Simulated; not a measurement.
Computed results, one entry a study.

```cif
data_nbnisn
_symmetry_space_group_name_H-M 'P-6m2'
_symmetry_Int_Tables_number 187
_cell_length_a 4.2701
_cell_length_b 4.2701
_cell_length_c 3.0064
_cell_angle_alpha 90.000
_cell_angle_beta 90.000
_cell_angle_gamma 120.000
_cell_volume 47.47
loop_
_atom_site_label
_atom_site_type_symbol
_atom_site_symmetry_multiplicity
_atom_site_Wyckoff_symbol
_atom_site_fract_x
_atom_site_fract_y
_atom_site_fract_z
_atom_site_occupancy
Nb1 Nb 1 a 0.00000 0.00000 0.00000 1
Sn1 Sn 1 d 0.33333 0.66667 0.50000 1
Ni1 Ni 1 f 0.66667 0.33333 0.50000 1
_calc_subject 'Is NbNiSn in the AlB2 type a stable metal?'
_calc_method 'DFT LDA, scalar-relativistic, plane waves, PAW; PAW set soft_1'
_calc_program 'unnamed code'
_calc_settings_of_one_run 'cutoff 420 eV, 6×6×8 k-mesh, Methfessel-Paxton occupations, smearing width 0.2 eV, 3×3×2 q-mesh, PAW set soft 1'
_calc_cost '6 runs, 5.2 min in all on 4 threads of Arm Neoverse V2, shared host (the runs of this entry)'
_calc_notes 'The structure was built from a prototype and need not be the compound’s stable phase. This run has no spin polarisation, although Ni can carry a moment. The program’s warnings: vibrations at or below zero. The structure is a hand-built model. The structure was built by hand as an ordered model, and its stability against other phases was not tested.'
_calc_phonon_run_of_the_rows_without_a_label_of_their_own 'LDA, q 3×3×2, k 6×6×8'
_calc_softest_mode_on_the_q_mesh '-158 cm⁻¹ at q = (0, 0, 0.5)'
_calc_highest_frequency_solved_or_plainly_interpolated '280 cm⁻¹'
```

[Logs are printed without paths, hosts, clocks, repeated set-up lines and the standing remarks that a program may print on its own settings, such as how far it seeks lower states.]

[Hosts, paths, dates, database ids (printed as entryN), source tags and the programs' standing remarks are cut or masked in the printed files.]
